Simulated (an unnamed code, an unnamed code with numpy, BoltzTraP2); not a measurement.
# Band extrema and thermoelectric coefficients of CsLiH2 (invented, alpha-NaFeO2 type), part 5 of 5

Wanted: the gap, valleys, effective masses and constant-relaxation-time transport of CsLiH2 (invented, alpha-NaFeO2 type).

unnamed code; DFT PBEsol, scalar-relativistic, plane waves, PAW.

So far, hole density-of-states mass at 300 K (m_e): step 10 (transport from the interpolated bands) 3.93.

## Step 11: The same bands in BoltzTraP2 (continued)

Resolved: 1.6 or more steps of the interpolation mesh to the thermal or Fermi wavevector, and some 400 points in the thermal shell; interpolated between the rows of .condtens and .halltens to the stated doping; y agrees with x. Transport, by row:

| T (K) | doping (cm^-3, + holes) | mu - E_VBM (eV) | S x (uV/K) | S z (uV/K) | sigma/tau x (1/(Ω m s)) | sigma/tau z (1/(Ω m s)) | kappa_e/tau x (W/(m K s)) | kappa_e/tau z (W/(m K s)) | R_H xyz, B along z (cm³/C) | resolved by the mesh |
| --- | --- | --- | --- | --- | --- | --- | --- | --- | --- | --- |
| 300 | -1.00e21 | 1.827 | -55.9 | -19.9 | 7.06e19 | 1.66e18 | 4.64e14 | 1.06e13 | -0.00553 | yes |
| 300 | -3.00e20 | 1.732 | -133 | -78.8 | 2.16e19 | 9.39e17 | 1.29e14 | 4.65e12 | -0.0183 | yes |
| 300 | -1.00e20 | 1.685 | -211.1 | -156.4 | 7.28e18 | 4.18e17 | 4.27e13 | 1.73e12 | -0.0548 | yes |
| 300 | -3.00e19 | 1.646 | -306 | -253.7 | 2.19e18 | 1.41e17 | 1.29e13 | 5.40e11 | -0.183 | yes |
| 300 | -1.00e19 | 1.615 | -397.6 | -346.3 | 7.32e17 | 4.86e16 | 4.30e12 | 1.82e11 | -0.549 | yes |
| 300 | -1.00e18 | 1.555 | -594.5 | -543.8 | 7.33e16 | 4.94e15 | 4.29e11 | 1.83e10 | -5.49 | yes |
| 300 | 1.00e18 | 0.1366 | 656.1 | 658.9 | 2.59e16 | 6.25e16 | 1.31e11 | 3.19e11 | 5.05 | yes |
| 300 | 1.00e19 | 0.0766 | 458 | 460.8 | 2.59e17 | 6.25e17 | 1.32e12 | 3.21e12 | 0.505 | yes |
| 300 | 3.00e19 | 0.0472 | 364.1 | 366.9 | 7.75e17 | 1.87e18 | 3.97e12 | 9.67e12 | 0.168 | yes |
| 300 | 1.00e20 | 0.0126 | 262.8 | 265.5 | 2.56e18 | 6.22e18 | 1.34e13 | 3.27e13 | 0.0506 | yes |
| 300 | 3.00e20 | -0.0255 | 174.9 | 177.3 | 7.55e18 | 1.84e19 | 4.15e13 | 1.01e14 | 0.0169 | yes |
| 300 | 1.00e21 | -0.0891 | 92.7 | 93.3 | 2.36e19 | 5.87e19 | 1.48e14 | 3.61e14 | 0.00514 | yes |
| 600 | -1.00e21 | 1.821 | -102.3 | -47.8 | 6.99e19 | 1.49e18 | 7.97e14 | 1.47e13 | -0.00549 | yes |
| 600 | -3.00e20 | 1.704 | -195.7 | -134.1 | 2.14e19 | 7.02e17 | 2.18e14 | 5.21e12 | -0.0183 | yes |
| 600 | -1.00e20 | 1.632 | -286.3 | -223.2 | 7.16e18 | 2.76e17 | 7.13e13 | 1.82e12 | -0.0549 | yes |
| 600 | -3.00e19 | 1.565 | -388.3 | -324.9 | 2.15e18 | 8.82e16 | 2.13e13 | 5.56e11 | -0.183 | yes |
| 600 | -1.00e19 | 1.506 | -482.4 | -419 | 7.18e17 | 3.00e16 | 7.08e12 | 1.86e11 | -0.549 | yes |
| 600 | -1.00e18 | 1.387 | -680.5 | -617.1 | 7.18e16 | 3.02e15 | 7.06e11 | 1.86e10 | -5.49 | yes |
| 600 | 1.00e18 | 0.3253 | 740.2 | 740.6 | 2.35e16 | 5.76e16 | 2.34e11 | 5.59e11 | 5.17 | yes |
| 600 | 1.00e19 | 0.2059 | 541.9 | 542.3 | 2.35e17 | 5.76e17 | 2.35e12 | 5.61e12 | 0.517 | yes |
| 600 | 3.00e19 | 0.1484 | 447.6 | 447.9 | 7.04e17 | 1.72e18 | 7.05e12 | 1.69e13 | 0.172 | yes |
| 600 | 1.00e20 | 0.0837 | 344.8 | 345 | 2.34e18 | 5.73e18 | 2.36e13 | 5.65e13 | 0.0517 | yes |
| 600 | 3.00e20 | 0.02 | 253.1 | 252.9 | 6.91e18 | 1.70e19 | 7.15e13 | 1.71e14 | 0.0173 | yes |
| 600 | 1.00e21 | -0.0657 | 159.5 | 158.2 | 2.20e19 | 5.42e19 | 2.43e14 | 5.82e14 | 0.00522 | yes |
| 900 | -1.00e21 | 1.806 | -134.1 | -72.7 | 6.88e19 | 1.30e18 | 1.09e15 | 1.68e13 | -0.00547 | yes |
| 900 | -3.00e20 | 1.663 | -232.6 | -168 | 2.10e19 | 5.52e17 | 3.02e14 | 5.39e12 | -0.0183 | yes |
| 900 | -1.00e20 | 1.564 | -325.8 | -260.3 | 7.04e18 | 2.06e17 | 9.85e13 | 1.83e12 | -0.0548 | yes |
| 900 | -3.00e19 | 1.466 | -428.9 | -363.3 | 2.12e18 | 6.45e16 | 2.93e13 | 5.54e11 | -0.183 | yes |
| 900 | -1.00e19 | 1.38 | -523.4 | -457.7 | 7.05e17 | 2.18e16 | 9.76e12 | 1.85e11 | -0.549 | yes |
| 900 | -1.00e18 | 1.2 | -721.6 | -648.8 | 7.05e16 | 2.20e15 | 9.84e11 | 4.79e10 | -5.48 | yes |
| 900 | 1.00e18 | 0.5357 | 788.1 | 787.7 | 2.14e16 | 5.21e16 | 3.44e11 | 6.91e11 | 5.25 | yes |
| 900 | 1.00e19 | 0.3569 | 591 | 589.4 | 2.13e17 | 5.21e17 | 2.93e12 | 6.90e12 | 0.526 | yes |
| 900 | 3.00e19 | 0.2712 | 496.5 | 494.8 | 6.39e17 | 1.56e18 | 8.79e12 | 2.07e13 | 0.175 | yes |
| 900 | 1.00e20 | 0.1759 | 393.3 | 391.6 | 2.12e18 | 5.18e18 | 2.93e13 | 6.90e13 | 0.0526 | yes |
| 900 | 3.00e20 | 0.0852 | 300.2 | 298.3 | 6.30e18 | 1.54e19 | 8.79e13 | 2.07e14 | 0.0176 | yes |
| 900 | 1.00e21 | -0.0266 | 202 | 199.5 | 2.02e19 | 4.93e19 | 2.91e14 | 6.85e14 | 0.00528 | yes |

Where its mesh resolves the carriers it lies within 2 µV/K of the own sums, in the mean over directions.

## Step 12: Outcome

```json
{
 "gap": "1.665 eV, indirect",
 "valence-band maximum": "k = (0.12, 0.12, 0.56)",
 "conduction-band minimum": "F",
 "electron masses (mₑ)": "0.278, 0.538, 4.36",
 "electron valleys": "3",
 "hole masses (mₑ)": "0.275, 2.01, 2.06",
 "hole valleys": "6",
 "Seebeck coefficient at 300 K, n-type 1e19 cm⁻³ (x, y, z)": "-399, -399, -346 µV/K",
 "Seebeck coefficient at 300 K, p-type 1e19 cm⁻³ (x, y, z)": "458, 458, 462 µV/K"
}
```

**Reading.** CsLiH2 (invented, alpha-NaFeO2 type) has an indirect gap of 1.67 eV at this level, from k = (0.12, 0.12, 0.56) to F, with conductivity masses of 0.53 mₑ (from the curvature) for electrons and 0.65 mₑ for holes. The conduction valley is strongly anisotropic: its heaviest mass is 16 times its lightest. A second conduction valley lies only 0.073 eV higher and fills at high doping or temperature. At 1e20 cm⁻³ and 300 K the power factor over τ is larger for holes, by a factor of 1.2; equal relaxation times are assumed, which favours heavy bands. BoltzTraP2 and the finer own interpolation differ by 0 µV/K in the median over 36 shared points, 2 at most. Between 1e17 and 1e18 cm⁻³ the Seebeck coefficient of holes falls by 198 µV/K, the (k/e) ln 10 = 198 µV/K a decade of a non-degenerate gas. Semilocal functionals usually give gaps that are too small, and light masses that are too light along with them. Spin–orbit coupling is left out, which can shift and split bands of the heavier elements. The structure was built on a prototype and is not known to exist; its stability against other structures was not tested. A zone-centre mode is imaginary: this structure is unstable and would distort. An elastic constant combination is negative: this structure is mechanically unstable.

Measured cost of this study's runs, whether or not they are used above (PBEsol, CsLiH2, 4 atoms), all on 2 threads of AMD EPYC 7R43 (Zen 3), shared host:

| program | run | k-mesh | cutoff | dense mesh | runs | wall time |
| --- | --- | --- | --- | --- | --- | --- |
| unnamed code | SCF | 6×6×6 to 9×9×9 | 420 eV | – | 3 | 1.4 to 5.8 s each |
| unnamed code | cell relaxation | 6×6×6 to 9×9×9 | 420 eV | – | 3 | 7.4 to 18 s each |
| unnamed code | SCF, dense-mesh levels and bands, from a saved state | 9×9×9 | 420 eV | 12×12×12 to 18×18×18 | 2 | 11 to 15 s each |
| unnamed code | SCF and states at listed k-points, from a saved state | 9×9×9 | 420 eV | – | 3 | 3.3 to 7.8 s each |
| BoltzTraP2 | BoltzTraP2 interpolation and integration | – | – | 12×12×12 to 18×18×18 | 2 | 7.7 to 8.8 s each |
| unnamed code | relaxation of atoms and states at listed k-points | 9×9×9 | 420 eV | – | 6 | 8.2 to 24 s each |
| unnamed code | DFPT phonons | 9×9×9 | 420 eV | – | 1 | 2.6 min |
| unnamed code | SCF, dense-mesh levels and bands, from a saved state (altered settings) | 9×9×9 | 160 eV to 420 eV | 6×6×6 to 18×18×18 | 2 | 5.6 to 6.5 s each |
| BoltzTraP2 | BoltzTraP2 interpolation and integration (altered settings) | – | – | 6×6×6 to 18×18×18 | 2 | 7.1 to 10 s each |
| unnamed code | SCF (altered settings) | 9×9×9 | 160 eV | – | 1 | 2 s |
| unnamed code | SCF and states at listed k-points, from a saved state (altered settings) | 9×9×9 | 160 eV | – | 3 | 1.7 to 3 s each |

[Launcher and loader lines and one remark on files are left out of these logs.]

[Logs are printed without paths, hosts, clocks, repeated set-up lines and the standing remarks that a program may print on its own settings, such as how far it seeks lower states.]

[Hosts, paths, dates, database ids (printed as entryN), source tags and the programs' standing remarks are cut or masked in the printed files.]
